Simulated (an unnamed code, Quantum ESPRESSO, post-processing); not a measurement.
# Calculated records

```
! title: Ballistic transmission: Si chain with one bond drawn out by 1.5 Å
! method: plane-wave DFT, PBE, GBRV ultrasoft pseudopotentials (and 3 further levels or steps)
! program: Quantum ESPRESSO 7.5, the unnamed code and post-processing
! settings of one run: cutoff 34 Ry, smearing, Marzari-Vanderbilt smearing, smearing width 0.01 Ry, SCF threshold 1.00e-7 Ry, gbrv-pbe-1.5 potentials, 1×1×3 k-mesh, mpi ranks 2, pools 1, omp threads 1
! notes: the unnamed code finds a step of 42 meV across the lead’s period inside the junction cell: the lead is too short to be bulk-like, which bears on both codes. pwcond’s lead, cut out of the junction cell, has fewer channels than the unnamed code’s near 0.4 eV, so its T is in doubt there. The geometry is as built, not relaxed, and the leads are short.
! conductance from T at the Fermi level, a cell (G₀ = 2e²/h): 0.377 G₀
! lead channels per spin: 3.00
! the same conductance by the unnamed code: 0.311 G₀
CELL_PARAMETERS angstrom
7.50000 0.00000 0.00000
0.00000 7.50000 0.00000
0.00000 0.00000 23.50000
ATOMIC_POSITIONS crystal
Si 0.50000 0.50000 0.00000
Si 0.50000 0.50000 0.09362
Si 0.50000 0.50000 0.18723
Si 0.50000 0.50000 0.28085
Si 0.50000 0.50000 0.37447
Si 0.50000 0.50000 0.53191
Si 0.50000 0.50000 0.62553
Si 0.50000 0.50000 0.71915
Si 0.50000 0.50000 0.81277
Si 0.50000 0.50000 0.90638
```

Wall times in the study that this comes from, which may hold more runs than are used here (PBE, Si, 10 atoms), on shared hosts:

| program | run | k-mesh | cutoff | hardware | wall time |
| --- | --- | --- | --- | --- | --- |
| unnamed code | SCF and transmission | 1×1×4 | 420 eV | 2 threads of Arm Neoverse V2 | 48 s |

Each time is that of one step. Some steps read the files of earlier runs, which need not all be listed here.

[Logs are printed without paths, hosts, clocks, repeated set-up lines and the standing remarks that a program may print on its own settings, such as how far it seeks lower states.]

[Hosts, paths, dates, database ids (printed as entryN), source tags and the programs' standing remarks are cut or masked in the printed files.]

[Maps of the electrostatic potential energy from the unnamed code leave out the sawtooth potential of an applied field or a dipole correction, so their vacuum need not be flat; planar profiles and work functions include it.]
